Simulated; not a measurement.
**AlAs, zinc blende: band edges under a change of volume**

How fast do the gaps move when the cell is scaled evenly?

Calculated with an electronic-structure code, PBEsol, PAW files of the set soft_1, cutoff 600 eV, Fermi–Dirac smearing 0.02 eV, k-mesh 8×8×8, no spin polarisation, no spin-orbit coupling.

Reference cell, relaxed at zero pressure with PBEsol (F-43m): a = 4.0125 Å, b = 4.0125 Å, c = 4.0125 Å, α = 60.00°, β = 60.00°, γ = 60.00°.

```
atom       x       y       z
  As  0.7500  0.7500  0.7500
  Al  0.0000  0.0000  0.0000
```

Levels are read on the k-mesh and along lines from Γ to X = (0.5, 0, 0.5), L = (0.5, 0.5, 0.5), K = (0.375, 0.375, 0.75) and W = (0.5, 0.25, 0.75) in the reciprocal basis of this cell (the letters only name these points), and count from the highest filled level.

```csv
ln(V/V0),gap (eV),direct gap at Γ (eV),lowest empty at X (eV),lowest empty at L (eV)
−0.0619,1.233,2.398,1.233,2.290
−0.0408,1.272,2.229,1.272,2.209
0.0000,1.343,1.909,1.343,2.056
0.0198,1.376,1.757,1.376,1.983
0.0392,1.407,1.609,1.407,1.912
0.0583,1.436,1.467,1.436,1.843
```

**Question.** Fit the lowest empty level at X and give it at ln(V/V0) = −0.0202, a row left out above.

A straight line through the 6 rows: the means are 0.002433 for ln(V/V0) and 1.3445 for the level, Σ(Δx)² = 0.01079 and ΣΔxΔy = 0.01827, so the slope is 0.01827/0.01079 = 1.6933 and the intercept 1.3445 − (1.6933)(0.002433) = 1.3404.

The slope is the volume deformation potential of this gap, 1.69 eV, as a mean over the range. The line gives 1.306 eV. The run itself gives 1.309 eV, so the estimate misses by 0.003 eV; the fitted rows themselves lie up to 0.003 eV off the law.

The gap lies below the direct one at Γ in every row. Semilocal functionals give gaps that are too small, and the error differs from valley to valley, so the order of close valleys can be wrong too. Spin-orbit coupling, left out here, splits the valence top by 0.1 eV or more with such elements and lowers the gap.

Wall times in the study that this comes from, which may hold more runs than are used here (PBEsol, AlAs, 2 atoms, cutoff 600 eV), all on 8 threads of Arm Neoverse V2, shared host:

| run | k-mesh | runs | wall time |
| --- | --- | --- | --- |
| cell relaxation | 9×9×9 | 1 | 2 s |
| relaxation of atoms and bands | 8×8×8 | 7 | 1.8 to 1.9 s each |

[Logs are printed without paths, hosts, clocks, repeated set-up lines and the standing remarks that a program may print on its own settings, such as how far it seeks lower states.]
